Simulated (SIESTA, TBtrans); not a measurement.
# Green-function transport: 21 atomic layers of ZnSe(001), Se-terminated, between Ag(100) leads (relaxed at zero bias, lead layers held), part 2 of 2

Which level of theory is enough for the transmission of 21 atomic layers of ZnSe(001), Se-terminated, between Ag(100) leads (relaxed at zero bias, lead layers held)? The current runs along the third cell vector; the first and last atoms are layers of the leads.

SIESTA 5.4.2 and TBtrans 5.4.2; PBE, numerical atomic orbitals (DZP), PseudoDojo norm-conserving files converted to PSML; other levels are named step by step (the session's first sound run).

So far, conductance (G₀): step 5 (transmission at zero bias, case PBE, DZP, periodic) 4.7e-4. Also open channels of the lead: step 5 1.83.

## Step 6: The junction at zero bias, case basis SZP

This step: PBE, numerical atomic orbitals (SZP), PseudoDojo norm-conserving files converted to PSML; periodic run of the junction (SIESTA 5.4.2).

Changed here: basis SZP. A smaller basis is cheaper as a rule and a larger one more complete; the conductance shows what that is worth. The electrode was run again at this level first.

DEV.fdf

```
SystemLabel DEV
NumberOfAtoms 47
NumberOfSpecies 3
%block ChemicalSpeciesLabel
  1 47 Ag
  2 34 Se
  3 30 Zn
%endblock ChemicalSpeciesLabel
LatticeConstant 1.0 Ang
%block LatticeVectors
  4.150000 0.000000 0.000000
  0.000000 4.150000 0.000000
  0.000000 0.000000 56.567674
%endblock LatticeVectors
AtomicCoordinatesFormat Ang
%block AtomicCoordinatesAndAtomicSpecies
  0.000000 0.000000 1.037500 1
  2.075000 2.075000 1.037500 1
  2.075000 0.000000 3.112500 1
  0.000000 2.075000 3.112500 1
  0.000000 0.000000 5.187500 1
  2.075000 2.075000 5.187500 1
  2.075000 0.000000 7.262500 1
  0.000000 2.075000 7.262500 1
  0.000000 -0.000000 9.310821 1
  2.075000 2.075000 9.313706 1
  2.075000 -0.000000 11.290867 1
  -0.000000 2.075000 11.426875 1
  0.000000 0.000000 13.254720 2
  2.075000 0.000000 14.657506 3
  2.075000 2.075000 16.017267 2
  0.000000 2.075000 17.408554 3
  -0.000000 -0.000000 18.806987 2
  2.075000 -0.000000 20.213543 3
  2.075000 2.075000 21.617080 2
  -0.000000 2.075000 23.025498 3
  0.000000 -0.000000 24.430637 2
  2.075000 -0.000000 25.840362 3
  2.075000 2.075000 27.248518 2
  -0.000000 2.075000 28.655367 3
  0.000000 -0.000000 30.063210 2
  2.075000 0.000000 31.467346 3
  2.075000 2.075000 32.872901 2
  0.000000 2.075000 34.275297 3
  -0.000000 0.000000 35.681232 2
  2.075000 0.000000 37.080439 3
  2.075000 2.075000 38.471442 2
  -0.000000 2.075000 39.831929 3
  -0.000000 -0.000000 41.236869 2
  2.075000 0.000000 43.063258 1
  0.000000 2.075000 43.201430 1
  0.000000 -0.000000 45.180995 1
  2.075000 2.075000 45.178465 1
  2.075000 0.000000 47.240052 1
  -0.000000 2.075000 47.242526 1
  0.000000 0.000000 49.305174 1
  2.075000 2.075000 49.305174 1
  2.075000 0.000000 51.380174 1
  0.000000 2.075000 51.380174 1
  0.000000 0.000000 53.455174 1
  2.075000 2.075000 53.455174 1
  2.075000 0.000000 55.530174 1
  0.000000 2.075000 55.530174 1
%endblock AtomicCoordinatesAndAtomicSpecies
XC.Functional GGA
XC.Authors PBE
PAO.BasisSize SZP
PAO.EnergyShift 0.01 Ry
PAO.SplitNorm 0.15
Mesh.Cutoff 300 Ry
ElectronicTemperature 300 K
Spin non-polarized
MaxSCFIterations 200
SCF.MustConverge true
SCF.DM.Tolerance 0.0001
SCF.H.Tolerance 0.001 eV
SCF.Mixer.Method Pulay
SCF.Mixer.Weight 0.05
SCF.Mixer.History 10
WriteMullikenPop 1
%block kgrid.MonkhorstPack
  6 0 0 0.0
  0 6 0 0.0
  0 0 2 0.0
%endblock kgrid.MonkhorstPack
%block TS.Elecs
  Left
  Right
%endblock TS.Elecs
%block TS.Elec.Left
  HS ELEC.TSHS
  DM-init bulk
  chemical-potential Left
  semi-inf-direction -A3
  electrode-position 1
  bulk true
  Eta 0.0001 eV
  Out-of-core true
  tbt.Out-of-core false
%endblock TS.Elec.Left
%block TS.Elec.Right
  HS ELEC.TSHS
  DM-init bulk
  chemical-potential Right
  semi-inf-direction +A3
  electrode-position end -1
  bulk true
  Eta 0.0001 eV
  Out-of-core true
  tbt.Out-of-core false
%endblock TS.Elec.Right
%block TS.ChemPots
  Left
  Right
%endblock TS.ChemPots
%block TS.ChemPot.Left
  mu V/2
  contour.eq
    begin
      C-Left
      T-Left
    end
%endblock TS.ChemPot.Left
%block TS.Contour.C-Left
  part circle
  from -150.0 eV + V/2 to -10 kT + V/2
  points 40
  method g-legendre
%endblock TS.Contour.C-Left
%block TS.Contour.T-Left
  part tail
  from prev to inf
  points 10
  method g-fermi
%endblock TS.Contour.T-Left
%block TS.ChemPot.Right
  mu -V/2
  contour.eq
    begin
      C-Right
      T-Right
    end
%endblock TS.ChemPot.Right
%block TS.Contour.C-Right
  part circle
  from -150.0 eV - V/2 to -10 kT - V/2
  points 40
  method g-legendre
%endblock TS.Contour.C-Right
%block TS.Contour.T-Right
  part tail
  from prev to inf
  points 10
  method g-fermi
%endblock TS.Contour.T-Right
TS.Elecs.Neglect.Principal true
TS.Contours.Eq.Pole 2.5 eV
%block TS.Contours.nEq
  neq
%endblock TS.Contours.nEq
%block TS.Contour.nEq.neq
  part line
  from -|V|/2 - 5 kT to |V|/2 + 5 kT
  delta 0.02 eV
  method mid-rule
%endblock TS.Contour.nEq.neq
Diag.ParallelOverK true
SaveElectrostaticPotential true
DM.UseSaveDM true
SolutionMethod diagon
TS.HS.Save true
```

The run is started by

```sh
OMP_NUM_THREADS=1 mpirun -n 4 siesta DEV.fdf > szp.scf0.out
```

Run time: 7 min. Hardware: 4 MPI ranks of Arm Neoverse V1, shared host; peak memory 1.4 GiB.

This step gave:

| Property | Result |
| --- | --- |
| free energy | -202777.0220 eV |
| Fermi energy | -2.139 eV |
| orbitals | 622 |
| lead step | -0.01620 eV |

Counted from each run's Fermi level, the end layer's on-site energies lie 0.016 eV from those of the bulk electrode, a small step on average.

## Step 7: T(E) at 0 V, case basis SZP

This step: PBE, numerical atomic orbitals (SZP), PseudoDojo norm-conserving files converted to PSML; Hamiltonian of the periodic cell between leads' self-energies (TBtrans 5.4.2).

TBT.fdf

```
TS.Voltage 0 eV
TBT.HS DEV.TSHS
%block TBT.k
  8 0 0 0.0
  0 8 0 0.0
  0 0 1 0.0
%endblock TBT.k
%block TBT.Contour.line
  from -1.02 eV to 1.02 eV
  delta 0.04 eV
  method mid-rule
%endblock TBT.Contour.line
TBT.T.Bulk true
TBT.DOS.Gf true
TBT.T.Eig 3
TBT.Elecs.Eta 0.0001 eV
%include DEV.fdf
```

The run is started by

```sh
OMP_NUM_THREADS=1 mpirun -n 4 tbtrans TBT.fdf > szp.tbt0.out
```

Run time: 61 s. Hardware: 4 MPI ranks; peak memory 0.2 GiB.

This step gave:

```yaml
transmission_at_the_fermi_level: 2.32e-7
conductance: 2.36e-7 G₀
conductance_per_area: 1.06e8 S/m²
thermopower: 18.78 μV/K
```

One spin. The transmission by energy, zero at the Fermi level:

```tsv
energy (eV)	transmission
-1.000	0.00163
-0.960	4.1e-4
-0.880	1.0e-4
-0.840	6.0e-5
-0.800	3.7e-5
-0.720	1.6e-5
-0.680	1.1e-5
-0.640	7.3e-6
-0.560	3.8e-6
-0.520	2.8e-6
-0.440	1.6e-6
-0.400	1.3e-6
-0.360	9.9e-7
-0.280	6.5e-7
-0.240	5.4e-7
-0.200	4.5e-7
-0.120	3.3e-7
-0.080	2.9e-7
-0.040	2.6e-7
0.000	2.3e-7
0.040	2.1e-7
0.080	2.0e-7
0.120	1.8e-7
0.200	1.7e-7
0.240	1.6e-7
0.280	1.6e-7
0.360	1.6e-7
0.400	1.6e-7
0.440	1.6e-7
0.520	1.7e-7
0.560	1.8e-7
0.640	2.1e-7
0.680	2.2e-7
0.720	2.4e-7
0.800	3.0e-7
0.840	3.3e-7
0.880	3.7e-7
0.960	4.9e-7
1.000	5.7e-7
```

The conductance is 2.4e-7 G0, 5.0e-4 times that of the case PBE, DZP, periodic. The largest eigenchannels at the Fermi level pass 1.7e-7 and 5.8e-8 (means over the transverse mesh). The thermopower is positive, since T(E) falls through the Fermi level. A single transverse k-point gives 44 % of T at the Fermi level, so the value hangs on the mesh. By hand: Mott's formula S = −(π²k²T/3e) d ln T/dE has the factor 7.33 µV/K × eV at 300 K; T(−0.05 eV) = 2.66e-7 and T(+0.05 eV) = 2.07e-7 give a slope of -2.48 per eV and S ≈ 18.2 µV/K, against 18.8 from the full integral. Per area that is a resistance of 9426 Ω µm².

## Step 8: The ladder of levels

This step: transmission of one junction over levels of basis, functional and code, with cost (SIESTA post-processed).

The levels are set side by side. They share one geometry, unless a row names other leads, so they differ by the settings that each row names.

Times from shared hosts. Ladder, by row:

```tsv
level	program	T at E_F, sum over listed spins	conductance (G0)	r.m.s. of T(E) from the first row	core-minutes, all zero-bias steps
PBE, DZP, periodic	TBtrans	4.49e-4	4.69e-4	0	74.78
basis SZP	TBtrans	2.32e-7	2.36e-7	0.006959	32.85
```

1e-10 stands for smaller values and for energies where a level's lead has no channel. The transmission by energy, zero at the Fermi level:

```tsv
energy (eV)	PBE, DZP, periodic	basis SZP
-1.000	0.00637	0.00163
-0.960	0.00526	4.1e-4
-0.880	0.00151	1.0e-4
-0.840	0.00113	6.0e-5
-0.800	8.8e-4	3.7e-5
-0.720	5.7e-4	1.6e-5
-0.680	4.8e-4	1.1e-5
-0.640	4.1e-4	7.3e-6
-0.560	3.2e-4	3.8e-6
-0.520	2.9e-4	2.8e-6
-0.440	2.5e-4	1.6e-6
-0.400	2.4e-4	1.3e-6
-0.360	2.3e-4	9.9e-7
-0.280	2.4e-4	6.5e-7
-0.240	2.4e-4	5.4e-7
-0.200	2.6e-4	4.5e-7
-0.120	3.0e-4	3.3e-7
-0.080	3.4e-4	2.9e-7
-0.040	3.8e-4	2.6e-7
0.000	4.5e-4	2.3e-7
0.040	5.4e-4	2.1e-7
0.080	6.7e-4	2.0e-7
0.120	8.5e-4	1.8e-7
0.200	0.00153	1.7e-7
0.240	0.00220	1.6e-7
0.280	0.00330	1.6e-7
0.360	0.00823	1.6e-7
0.400	0.0123	1.6e-7
0.440	0.0154	1.6e-7
0.520	0.0127	1.7e-7
0.560	0.0104	1.8e-7
0.640	0.00795	2.1e-7
0.680	0.00752	2.2e-7
0.720	0.00749	2.4e-7
0.800	0.00854	3.0e-7
0.840	0.00968	3.3e-7
0.880	0.0113	3.7e-7
0.960	0.0158	4.9e-7
1.000	0.0194	5.7e-7
```

## Step 9: Results

```
conductance, PBE, DZP, periodic                                                      : 4.7e-4 G₀
conductance, basis SZP                                                               : 2.4e-7 G₀
largest force component left on a free atom in the relaxation shown, at its settings : 0.0938 eV/Å
```

The conductance is 4.7e-4 G0 by PBE, DZP, periodic and spans 2.4e-7 (basis SZP) to 4.7e-4 G0 (PBE, DZP, periodic) over the 2 levels of the ladder counted here; side tests aren't counted. So the choice decides the result. In the case PBE, DZP, periodic the junction passes 0.026 % of what the lead's channels allow, which is tunnelling. Among rungs that give a conductance the cost spans 33 to 75 core-minutes on shared hosts, where costs within about 30 % count as alike and the number of cycles enters too; no other level comes within 10 % of the conductance by PBE, DZP, periodic. The transverse mesh and the energy step were not refined, so the conductance is not shown to be converged. The barrier is strained to the lead's lattice, with one termination and registry; semilocal functionals give it too small a gap. Of the session's 8 records, 1 is not shown: repeated electrode runs and relaxations, cycles of the same form as earlier ones, some side tests of settings, or summaries that rest on unsound runs.

[Logs are printed without paths, hosts, clocks, repeated set-up lines and the standing remarks that a program may print on its own settings, such as how far it seeks lower states.]

[Hosts, paths, dates, database ids (printed as entryN), source tags and the programs' standing remarks are cut or masked in the printed files.]
